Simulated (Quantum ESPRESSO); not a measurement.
# 1T-CrTe2, 1 layer: cutoff convergence, part 3 of 4

Aim: how far one choice must go before the vacuum level and the energy of 1T-CrTe2, 1 layer stand still, and what it costs.

Quantum ESPRESSO 7.5; plane-wave DFT, PBE, SSSP efficiency pseudopotentials.

So far. Step 3 (Ground state: ecutwfc 56 Ry, ecutrho 448 Ry): Counted from each run's own zero (the Fermi level), the vacuum level differs from the first run's by +5 meV. Step 4 (SCF with pw.x: ecutwfc 45 Ry, ecutrho 360 Ry): Counted from each run's own zero (the Fermi level), the vacuum level differs from the first run's by -2 meV.

### 5. Self-consistent run: ecutwfc 38 Ry, ecutrho 304 Ry

c3.in reads:

```
&control
  prefix = 'c3'
  outdir = './out'
  pseudo_dir = './pseudo'
  calculation = 'scf'
  tprnfor = .true.
/
&system
  ibrav = 0
  nat = 3
  ntyp = 2
  ecutwfc = 38
  ecutrho = 304
  occupations = 'smearing'
  smearing = 'fd'
  degauss = 0.004
  assume_isolated = 'esm'
  esm_bc = 'bc1'
  nspin = 2
  starting_magnetization(2) = 0.5
/
&electrons
  conv_thr = 1e-07
  mixing_beta = 0.4
  electron_maxstep = 120
  mixing_mode = 'local-TF'
/
ATOMIC_SPECIES
  Te  127.6000  Te_pbe_v1.uspp.F.UPF
  Cr  51.9961  cr_pbe_v1.5.uspp.F.UPF
CELL_PARAMETERS angstrom
  3.69000000000000 0.00000000000000 0.00000000000000
  -1.84500000000000 3.19563373996458 0.00000000000000
  0.00000000000000 0.00000000000000 20.15537699807804
ATOMIC_POSITIONS crystal
  Te  0.666666666667 0.333333333333 -0.078276308064
  Cr  0.000000000000 0.000000000000 0.000000000000
  Te  0.333333333333 0.666666666667 0.078276308064
K_POINTS automatic
  6 6 1 0 0 0
```

The run is started by

```sh
$ OMP_NUM_THREADS=1 mpirun -n 4 pw.x -nk 2 -in c3.in > c3.out
```

The program printed:

```text
[banner, memory and clock lines left out]
Program PWSCF v.7.5 starts
[...]
Message from routine setup:
[...]
number of electrons       =        26.00
     number of Kohn-Sham states=           17
     kinetic-energy cutoff     =      38.0000  Ry
     charge density cutoff     =     304.0000  Ry
[...]
number of k points=     7  Fermi-Dirac smearing, width (Ry)=  0.0040
[...]
Dense  grid:   143701 G-vectors     FFT dimensions: (  40,  40, 216)
[...]
negative rho (up, down):  1.696E-03 5.771E-04
     Starting wfcs are   18 randomized atomic wfcs
[...]
negative rho (up, down):  7.714E-04 1.015E-03
[...]
estimated scf accuracy    <       0.36131675 Ry
     total magnetization       =     2.73 Bohr mag/cell
     absolute magnetization    =     4.32 Bohr mag/cell
[...]
negative rho (up, down):  4.088E-04 1.295E-03
[...]
estimated scf accuracy    <       0.29171620 Ry
     total magnetization       =     2.62 Bohr mag/cell
     absolute magnetization    =     4.04 Bohr mag/cell
[...]
negative rho (up, down):  1.150E-04 2.604E-03
[...]
estimated scf accuracy    <       0.16469573 Ry
     total magnetization       =     2.56 Bohr mag/cell
     absolute magnetization    =     4.00 Bohr mag/cell
[...]
negative rho (up, down):  3.288E-05 3.283E-03
[...]
estimated scf accuracy    <       0.06979530 Ry
     total magnetization       =     2.46 Bohr mag/cell
     absolute magnetization    =     3.82 Bohr mag/cell
[...]
negative rho (up, down):  1.314E-05 3.038E-03
[...]
estimated scf accuracy    <       0.01546842 Ry
     total magnetization       =     2.43 Bohr mag/cell
     absolute magnetization    =     3.52 Bohr mag/cell
[...]
negative rho (up, down):  9.130E-06 3.070E-03
[...]
estimated scf accuracy    <       0.00860333 Ry
     total magnetization       =     2.43 Bohr mag/cell
     absolute magnetization    =     3.45 Bohr mag/cell
[...]
negative rho (up, down):  1.372E-06 2.525E-03
[...]
estimated scf accuracy    <       0.00755825 Ry
     total magnetization       =     2.43 Bohr mag/cell
     absolute magnetization    =     3.44 Bohr mag/cell
[...]
negative rho (up, down):  8.218E-07 2.451E-03
[...]
estimated scf accuracy    <       0.00539843 Ry
     total magnetization       =     2.43 Bohr mag/cell
     absolute magnetization    =     3.29 Bohr mag/cell
[...]
negative rho (up, down):  2.217E-07 2.386E-03
[...]
estimated scf accuracy    <       0.00391078 Ry
     total magnetization       =     2.44 Bohr mag/cell
     absolute magnetization    =     3.30 Bohr mag/cell
[...]
negative rho (up, down):  1.045E-04 3.212E-03
[...]
estimated scf accuracy    <       0.00370607 Ry
     total magnetization       =     2.44 Bohr mag/cell
     absolute magnetization    =     3.31 Bohr mag/cell
[...]
negative rho (up, down):  5.859E-04 3.355E-03
[...]
estimated scf accuracy    <       0.00381144 Ry
     total magnetization       =     2.44 Bohr mag/cell
     absolute magnetization    =     3.46 Bohr mag/cell
[...]
negative rho (up, down):  9.450E-04 3.529E-03
[...]
estimated scf accuracy    <       0.00166199 Ry
     total magnetization       =     2.44 Bohr mag/cell
     absolute magnetization    =     3.37 Bohr mag/cell
[...]
negative rho (up, down):  1.184E-03 3.582E-03
[...]
estimated scf accuracy    <       0.00075536 Ry
     total magnetization       =     2.44 Bohr mag/cell
     absolute magnetization    =     3.35 Bohr mag/cell
[...]
negative rho (up, down):  9.980E-04 3.411E-03
[...]
estimated scf accuracy    <       0.00017054 Ry
     total magnetization       =     2.44 Bohr mag/cell
     absolute magnetization    =     3.33 Bohr mag/cell
[...]
negative rho (up, down):  7.037E-04 3.049E-03
[...]
estimated scf accuracy    <       0.00005227 Ry
     total magnetization       =     2.44 Bohr mag/cell
     absolute magnetization    =     3.33 Bohr mag/cell
[...]
negative rho (up, down):  9.146E-04 3.251E-03
[...]
estimated scf accuracy    <       0.00008365 Ry
     total magnetization       =     2.44 Bohr mag/cell
     absolute magnetization    =     3.33 Bohr mag/cell
[...]
negative rho (up, down):  9.145E-04 3.258E-03
[...]
estimated scf accuracy    <       0.00000561 Ry
     total magnetization       =     2.44 Bohr mag/cell
     absolute magnetization    =     3.33 Bohr mag/cell
[...]
negative rho (up, down):  9.088E-04 3.247E-03
[...]
estimated scf accuracy    <       0.00000159 Ry
     total magnetization       =     2.44 Bohr mag/cell
     absolute magnetization    =     3.33 Bohr mag/cell
[...]
negative rho (up, down):  9.177E-04 3.253E-03
[...]
estimated scf accuracy    <       0.00000026 Ry
     total magnetization       =     2.44 Bohr mag/cell
     absolute magnetization    =     3.33 Bohr mag/cell
[...]
negative rho (up, down):  9.253E-04 3.262E-03
[...]
estimated scf accuracy    <       0.00000025 Ry
     total magnetization       =     2.44 Bohr mag/cell
     absolute magnetization    =     3.33 Bohr mag/cell
[...]
negative rho (up, down):  9.181E-04 3.256E-03
[...]
the Fermi energy is    -5.1397 ev
!    total energy              =    -228.52151121 Ry
     estimated scf accuracy    <       0.00000007 Ry
     smearing contrib. (-TS)   =      -0.00099137 Ry
     internal energy E=F+TS    =    -228.52051985 Ry
[...]
one-electron contribution =     415.57626417 Ry
     hartree contribution      =    -211.17204618 Ry
     xc contribution           =     -51.50482920 Ry
     ewald contribution        =    -381.41990863 Ry
     total magnetization       =     2.44 Bohr mag/cell
     absolute magnetization    =     3.33 Bohr mag/cell
     convergence has been achieved in  21 iterations
     negative rho (up, down):  9.181E-04 3.256E-03
[...]
Total force =     0.045977     Total SCF correction =     0.000554
[...]
```

The job ended after 35 s (4 MPI ranks of Arm Neoverse V1, shared host; peak memory 0.78 GiB).

This step gave:

* free energy: -3109.1936 eV
* energy at zero smearing: -3109.1868 eV
* Fermi energy: -5.140 eV
* absolute magnetization: 3.33 μB
* vacuum line at the lower end of the cell, over the Fermi level: 5.140 eV
* vacuum line at the upper end of the cell, over the Fermi level: 5.140 eV

The program's own clock; routines nest. Time by routine:

| routine | wall time (s) | calls |
| --- | --- | --- |
| PWSCF | 34.95 | 1 |
| electrons | 33.47 | 1 |
| c_bands | 14.37 | 21 |
| cegterg | 13.05 | 147 |
| h_psi | 10.8 | 760 |
| fftw | 10.61 | 17735 |
| vloc_psi | 9.76 | 760 |
| sum_band | 8.45 | 21 |
| newd | 4.11 | 22 |
| mix_rho | 3.47 | 21 |
| v_of_rho | 3.22 | 22 |
| ffts | 2.01 | 2530 |
| fft | 1.42 | 563 |
| init_run | 0.86 | 1 |

Counted from each run's own zero (the Fermi level), the vacuum level differs from the first run's by -1 meV.

### 6. SCF with pw.x: ecutwfc 31 Ry, ecutrho 248 Ry

c4.in is the input of step 5 with these lines changed:

```diff
@@ -1,3 +1,3 @@
 &control
-  prefix = 'c3'
+  prefix = 'c4'
   outdir = './out'
@@ -11,4 +11,4 @@
   ntyp = 2
-  ecutwfc = 38
-  ecutrho = 304
+  ecutwfc = 31
+  ecutrho = 248
   occupations = 'smearing'
```

The run is started by

```sh
$ OMP_NUM_THREADS=1 mpirun -n 4 pw.x -nk 2 -in c4.in > c4.out
```

The program printed:

```text
[banner, memory and clock lines left out]
Program PWSCF v.7.5 starts
[...]
Message from routine setup:
[...]
number of electrons       =        26.00
     number of Kohn-Sham states=           17
     kinetic-energy cutoff     =      31.0000  Ry
     charge density cutoff     =     248.0000  Ry
[...]
number of k points=     7  Fermi-Dirac smearing, width (Ry)=  0.0040
[...]
Dense  grid:   105761 G-vectors     FFT dimensions: (  36,  36, 192)
[...]
negative rho (up, down):  1.734E-03 5.978E-04
     Starting wfcs are   18 randomized atomic wfcs
[...]
negative rho (up, down):  6.911E-04 1.308E-03
[...]
estimated scf accuracy    <       0.37204984 Ry
     total magnetization       =     2.75 Bohr mag/cell
     absolute magnetization    =     4.29 Bohr mag/cell
[...]
negative rho (up, down):  1.887E-04 1.738E-03
[...]
estimated scf accuracy    <       0.28664825 Ry
     total magnetization       =     2.62 Bohr mag/cell
     absolute magnetization    =     4.09 Bohr mag/cell
[...]
negative rho (up, down):  1.245E-04 2.157E-03
[...]
estimated scf accuracy    <       0.14002192 Ry
     total magnetization       =     2.54 Bohr mag/cell
     absolute magnetization    =     4.03 Bohr mag/cell
[...]
negative rho (up, down):  1.277E-04 2.460E-03
[...]
estimated scf accuracy    <       0.06401098 Ry
     total magnetization       =     2.45 Bohr mag/cell
     absolute magnetization    =     3.82 Bohr mag/cell
[...]
negative rho (up, down):  6.446E-06 2.247E-03
[...]
estimated scf accuracy    <       0.01894663 Ry
     total magnetization       =     2.40 Bohr mag/cell
     absolute magnetization    =     3.49 Bohr mag/cell
[...]
negative rho (up, down):  9.987E-07 2.245E-03
[...]
estimated scf accuracy    <       0.00720594 Ry
     total magnetization       =     2.43 Bohr mag/cell
     absolute magnetization    =     3.46 Bohr mag/cell
[...]
negative rho (up, down):  1.308E-06 2.265E-03
[...]
estimated scf accuracy    <       0.00481526 Ry
     total magnetization       =     2.43 Bohr mag/cell
     absolute magnetization    =     3.41 Bohr mag/cell
[...]
negative rho (up, down):  1.978E-07 2.243E-03
[...]
estimated scf accuracy    <       0.00350244 Ry
     total magnetization       =     2.44 Bohr mag/cell
     absolute magnetization    =     3.38 Bohr mag/cell
[...]
negative rho (up, down):  1.097E-05 2.203E-03
[...]
estimated scf accuracy    <       0.00184404 Ry
     total magnetization       =     2.44 Bohr mag/cell
     absolute magnetization    =     3.30 Bohr mag/cell
[...]
negative rho (up, down):  1.394E-03 3.511E-03
[...]
estimated scf accuracy    <       0.00238127 Ry
     total magnetization       =     2.44 Bohr mag/cell
     absolute magnetization    =     3.42 Bohr mag/cell
[...]
negative rho (up, down):  2.196E-03 4.480E-03
[...]
estimated scf accuracy    <       0.00113498 Ry
     total magnetization       =     2.44 Bohr mag/cell
     absolute magnetization    =     3.39 Bohr mag/cell
[...]
negative rho (up, down):  1.133E-03 3.407E-03
[...]
estimated scf accuracy    <       0.00020796 Ry
     total magnetization       =     2.44 Bohr mag/cell
     absolute magnetization    =     3.34 Bohr mag/cell
[...]
negative rho (up, down):  8.690E-04 3.099E-03
[...]
estimated scf accuracy    <       0.00004121 Ry
     total magnetization       =     2.44 Bohr mag/cell
     absolute magnetization    =     3.33 Bohr mag/cell
[...]
negative rho (up, down):  4.356E-04 2.595E-03
[...]
estimated scf accuracy    <       0.00001138 Ry
     total magnetization       =     2.44 Bohr mag/cell
     absolute magnetization    =     3.33 Bohr mag/cell
[...]
negative rho (up, down):  4.134E-04 2.521E-03
[...]
estimated scf accuracy    <       0.00002642 Ry
     total magnetization       =     2.44 Bohr mag/cell
     absolute magnetization    =     3.33 Bohr mag/cell
[...]
negative rho (up, down):  3.831E-04 2.480E-03
[...]
estimated scf accuracy    <       0.00000140 Ry
     total magnetization       =     2.44 Bohr mag/cell
     absolute magnetization    =     3.33 Bohr mag/cell
[...]
negative rho (up, down):  3.631E-04 2.458E-03
[...]
estimated scf accuracy    <       0.00000071 Ry
     total magnetization       =     2.44 Bohr mag/cell
     absolute magnetization    =     3.33 Bohr mag/cell
[...]
negative rho (up, down):  3.555E-04 2.449E-03
[...]
estimated scf accuracy    <       0.00000038 Ry
     total magnetization       =     2.44 Bohr mag/cell
     absolute magnetization    =     3.33 Bohr mag/cell
[...]
negative rho (up, down):  3.541E-04 2.448E-03
[...]
the Fermi energy is    -5.1412 ev
!    total energy              =    -228.51396844 Ry
     estimated scf accuracy    <       0.00000004 Ry
     smearing contrib. (-TS)   =      -0.00099021 Ry
     internal energy E=F+TS    =    -228.51297823 Ry
[...]
one-electron contribution =     415.58260511 Ry
     hartree contribution      =    -211.17301224 Ry
     xc contribution           =     -51.50266247 Ry
     ewald contribution        =    -381.41990864 Ry
     total magnetization       =     2.44 Bohr mag/cell
     absolute magnetization    =     3.33 Bohr mag/cell
     convergence has been achieved in  19 iterations
     negative rho (up, down):  3.541E-04 2.448E-03
[...]
Total force =     0.045851     Total SCF correction =     0.000466
[...]
```

It took 22 s on 4 MPI ranks; peak memory 0.61 GiB; 86 s of CPU time.

Numbers from this step:

| Property | Result |
| --- | --- |
| free energy | -3109.0909 eV |
| energy at zero smearing | -3109.0842 eV |
| Fermi energy | -5.141 eV |
| site moments | -0.1308, 2.637, -0.1308 μB |
| vacuum line at the lower end of the cell, over the Fermi level | 5.141 eV |
| vacuum line at the upper end of the cell, over the Fermi level | 5.141 eV |

The program's own clock; routines nest. Time by routine:

| routine | wall time (s) | calls |
| --- | --- | --- |
| PWSCF | 21.08 | 1 |
| electrons | 19.96 | 1 |
| c_bands | 7.78 | 19 |
| cegterg | 6.94 | 133 |
| h_psi | 5.39 | 703 |
| sum_band | 5.36 | 19 |
| fftw | 4.97 | 15725 |
| vloc_psi | 4.69 | 703 |
| newd | 2.76 | 20 |
| mix_rho | 2.11 | 19 |
| v_of_rho | 2.07 | 20 |
| ffts | 1.12 | 2292 |
| fft | 0.89 | 513 |
| init_run | 0.62 | 1 |

Counted from each run's own zero (the Fermi level), the vacuum level differs from the first run's by +1 meV.

### 7. Self-consistent run: ecutwfc 25 Ry, ecutrho 200 Ry

c5.in is the input of step 6 with these lines changed:

```diff
@@ -1,3 +1,3 @@
 &control
-  prefix = 'c4'
+  prefix = 'c5'
   outdir = './out'
@@ -11,4 +11,4 @@
   ntyp = 2
-  ecutwfc = 31
-  ecutrho = 248
+  ecutwfc = 25
+  ecutrho = 200
   occupations = 'smearing'
```

The run is started by

```sh
$ OMP_NUM_THREADS=1 mpirun -n 4 pw.x -nk 2 -in c5.in > c5.out
```

The program printed:

```text
[banner, memory and clock lines left out]
Program PWSCF v.7.5 starts
[...]
Message from routine setup:
[...]
number of electrons       =        26.00
     number of Kohn-Sham states=           17
     kinetic-energy cutoff     =      25.0000  Ry
     charge density cutoff     =     200.0000  Ry
[...]
number of k points=     7  Fermi-Dirac smearing, width (Ry)=  0.0040
[...]
Dense  grid:    76791 G-vectors     FFT dimensions: (  32,  32, 180)
[...]
negative rho (up, down):  2.290E-03 7.614E-04
     Starting wfcs are   18 randomized atomic wfcs
[...]
negative rho (up, down):  1.360E-03 1.841E-03
[...]
estimated scf accuracy    <       0.44378776 Ry
     total magnetization       =     2.71 Bohr mag/cell
     absolute magnetization    =     4.26 Bohr mag/cell
[...]
negative rho (up, down):  2.597E-03 4.214E-03
[...]
estimated scf accuracy    <       0.28559934 Ry
     total magnetization       =     2.65 Bohr mag/cell
     absolute magnetization    =     4.08 Bohr mag/cell
[...]
negative rho (up, down):  7.613E-04 3.409E-03
[...]
estimated scf accuracy    <       0.10541431 Ry
     total magnetization       =     2.52 Bohr mag/cell
     absolute magnetization    =     3.97 Bohr mag/cell
[...]
negative rho (up, down):  9.326E-04 4.591E-03
[...]
estimated scf accuracy    <       0.07441510 Ry
     total magnetization       =     2.45 Bohr mag/cell
     absolute magnetization    =     3.80 Bohr mag/cell
[...]
negative rho (up, down):  1.730E-04 3.391E-03
[...]
estimated scf accuracy    <       0.01773915 Ry
     total magnetization       =     2.42 Bohr mag/cell
     absolute magnetization    =     3.51 Bohr mag/cell
[...]
negative rho (up, down):  6.233E-05 3.137E-03
[...]
estimated scf accuracy    <       0.00560527 Ry
     total magnetization       =     2.44 Bohr mag/cell
     absolute magnetization    =     3.47 Bohr mag/cell
[...]
negative rho (up, down):  2.900E-05 3.101E-03
[...]
estimated scf accuracy    <       0.00402678 Ry
     total magnetization       =     2.44 Bohr mag/cell
     absolute magnetization    =     3.43 Bohr mag/cell
[...]
negative rho (up, down):  1.681E-05 3.055E-03
[...]
estimated scf accuracy    <       0.00226771 Ry
     total magnetization       =     2.44 Bohr mag/cell
     absolute magnetization    =     3.36 Bohr mag/cell
[...]
negative rho (up, down):  1.349E-04 3.074E-03
[...]
estimated scf accuracy    <       0.00199812 Ry
     total magnetization       =     2.44 Bohr mag/cell
     absolute magnetization    =     3.34 Bohr mag/cell
[...]
negative rho (up, down):  3.895E-03 6.759E-03
[...]
estimated scf accuracy    <       0.00110957 Ry
     total magnetization       =     2.44 Bohr mag/cell
     absolute magnetization    =     3.35 Bohr mag/cell
[...]
negative rho (up, down):  3.859E-03 6.825E-03
[...]
estimated scf accuracy    <       0.00069860 Ry
     total magnetization       =     2.44 Bohr mag/cell
     absolute magnetization    =     3.37 Bohr mag/cell
[...]
negative rho (up, down):  3.235E-03 6.134E-03
[...]
estimated scf accuracy    <       0.00039383 Ry
     total magnetization       =     2.44 Bohr mag/cell
     absolute magnetization    =     3.36 Bohr mag/cell
[...]
negative rho (up, down):  2.165E-03 4.847E-03
[...]
estimated scf accuracy    <       0.00047234 Ry
     total magnetization       =     2.44 Bohr mag/cell
     absolute magnetization    =     3.34 Bohr mag/cell
[...]
negative rho (up, down):  1.850E-03 4.333E-03
[...]
estimated scf accuracy    <       0.00011509 Ry
     total magnetization       =     2.44 Bohr mag/cell
     absolute magnetization    =     3.35 Bohr mag/cell
[...]
negative rho (up, down):  1.505E-03 3.794E-03
[...]
estimated scf accuracy    <       0.00003598 Ry
     total magnetization       =     2.44 Bohr mag/cell
     absolute magnetization    =     3.34 Bohr mag/cell
[...]
negative rho (up, down):  1.522E-03 3.797E-03
[...]
estimated scf accuracy    <       0.00002140 Ry
     total magnetization       =     2.44 Bohr mag/cell
     absolute magnetization    =     3.34 Bohr mag/cell
[...]
negative rho (up, down):  1.480E-03 3.738E-03
[...]
estimated scf accuracy    <       0.00000215 Ry
     total magnetization       =     2.44 Bohr mag/cell
     absolute magnetization    =     3.34 Bohr mag/cell
[...]
negative rho (up, down):  1.438E-03 3.695E-03
[...]
estimated scf accuracy    <       0.00000352 Ry
     total magnetization       =     2.44 Bohr mag/cell
     absolute magnetization    =     3.34 Bohr mag/cell
[...]
negative rho (up, down):  1.415E-03 3.676E-03
[...]
the Fermi energy is    -5.1590 ev
!    total energy              =    -228.40359713 Ry
     estimated scf accuracy    <       0.00000004 Ry
     smearing contrib. (-TS)   =      -0.00095020 Ry
     internal energy E=F+TS    =    -228.40264693 Ry
[...]
one-electron contribution =     415.88734956 Ry
     hartree contribution      =    -211.39876553 Ry
     xc contribution           =     -51.47132233 Ry
     ewald contribution        =    -381.41990864 Ry
     total magnetization       =     2.44 Bohr mag/cell
     absolute magnetization    =     3.34 Bohr mag/cell
     convergence has been achieved in  19 iterations
     negative rho (up, down):  1.415E-03 3.676E-03
[...]
Total force =     0.047801     Total SCF correction =     0.000002
[...]
```

Wall time 17 s (4 MPI ranks); peak memory 0.48 GiB; 68 s of CPU time.

Numbers from this step:

- free energy: -3107.5893 eV
- energy at zero smearing: -3107.5828 eV
- Fermi energy: -5.159 eV
- absolute magnetization: 3.34 μB
- site moments: -0.1318, 2.641, -0.1318 μB
- vacuum line at the lower end of the cell, over the Fermi level: 5.159 eV
- vacuum line at the upper end of the cell, over the Fermi level: 5.159 eV

The program's own clock; routines nest. Time by routine:

| routine | wall time (s) | calls |
| --- | --- | --- |
| PWSCF | 16.44 | 1 |
| electrons | 15.57 | 1 |
| c_bands | 7.21 | 19 |
| cegterg | 6.54 | 133 |
| h_psi | 5.35 | 689 |
| fftw | 5.2 | 15647 |
| vloc_psi | 4.82 | 689 |
| sum_band | 3.94 | 19 |
| newd | 1.72 | 20 |
| mix_rho | 1.54 | 19 |
| v_of_rho | 1.26 | 20 |
| ffts | 0.93 | 1984 |
| init_run | 0.51 | 1 |
| fft | 0.45 | 513 |

Counted from each run's own zero (the Fermi level), the vacuum level differs from the first run's by +19 meV.

[end of part 3 of 4]

[Logs are printed without paths, hosts, clocks, repeated set-up lines and the standing remarks that a program may print on its own settings, such as how far it seeks lower states.]

[Hosts, paths, dates, database ids (printed as entryN), source tags and the programs' standing remarks are cut or masked in the printed files.]

[Maps of the electrostatic potential energy from the unnamed code leave out the sawtooth potential of an applied field or a dipole correction, so their vacuum need not be flat; planar profiles and work functions include it.]
